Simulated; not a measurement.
Records of electronic-structure calculations.

**BaCS3 (built on the sites of a database entry of BaCO3): phonons and vibrational spectra**

Symmetry: R3m, No. 160, trigonal system. The conventional cell has a = 6.478 Å, b = 6.478 Å, c = 9.141 Å, α = 90.00°, β = 90.00°, γ = 120.00°. Nearest to Ba lie 4 C at 3.16 to 3.74 Å and 12 S at 3.24 to 3.63 Å. Nearest to C lie 6 S at 1.71 to 3.60 Å and 4 Ba at 3.16 to 3.74 Å. S has 2 C at 1.71 to 3.60 Å and 4 Ba at 3.24 to 3.63 Å nearest. Farther neighbours and most contacts between anions are not listed.

```
method                                                  : DFT PBEsol, scalar-relativistic, plane waves, PAW
program                                                 : unnamed code
settings of one run                                     : cutoff 420 eV, 6×6×6 k-mesh, 2×2×2 q-mesh, fixed occupations
cost                                                    : 5 runs, 6.7 min in all on 8 threads of Arm Neoverse N1, shared host (the runs of this entry)
notes                                                   : The structure was built from a prototype and need not be the compound’s stable phase. The program’s warnings: phonon interpolation lacks quadrupole term and vibrations at or below zero. The program warns that the interpolation holds no quadrupole term, so branches close to Γ can be off in this crystal. Spin-orbit coupling is left out, which can matter for the heavy elements here. The starting cell was built on a prototype and not taken from a measurement, so the phase need not exist. With the macroscopic field of the longitudinal modes the top of the zone-centre spectrum lies at 941 cm⁻¹, against 906 cm⁻¹ without it. [rest of the remark cut]
space group after relaxation (within 0.01 Å)            : R3m
volume per atom                                         : 22.1 Å³
gap on the k-mesh                                       : 0.691 eV
highest optical mode at the zone centre (no LO-TO term) : 906 cm⁻¹
top of the zone-centre spectrum with the field          : 941 cm⁻¹
lowest optical zone-centre mode                         : 54.5 cm⁻¹
mean high-frequency dielectric constant                 : 6.19
mean static dielectric constant                         : 16.1
largest Born charge (third of the trace)                : 2.93 e
lowest mode on the q mesh (acoustic modes at Γ apart)   : -54.9 cm⁻¹
highest frequency on the path or at a solved wavevector : 943 cm⁻¹
imaginary modes on the 2×2×2 q mesh                     : yes
```

Modes are clearly imaginary (beyond 10i cm⁻¹) at 1 of the 4 irreducible wavevectors, most at q = (-0.5, -0.5, -0.5) (54.9i cm⁻¹), so this structure is not a minimum of the energy. Without the field, the optical modes at Γ span 54 to 906 cm⁻¹.

[Logs are printed without paths, hosts, clocks, repeated set-up lines and the standing remarks that a program may print on its own settings, such as how far it seeks lower states.]

[Hosts, paths, dates, database ids (printed as entryN), source tags and the programs' standing remarks are cut or masked in the printed files.]
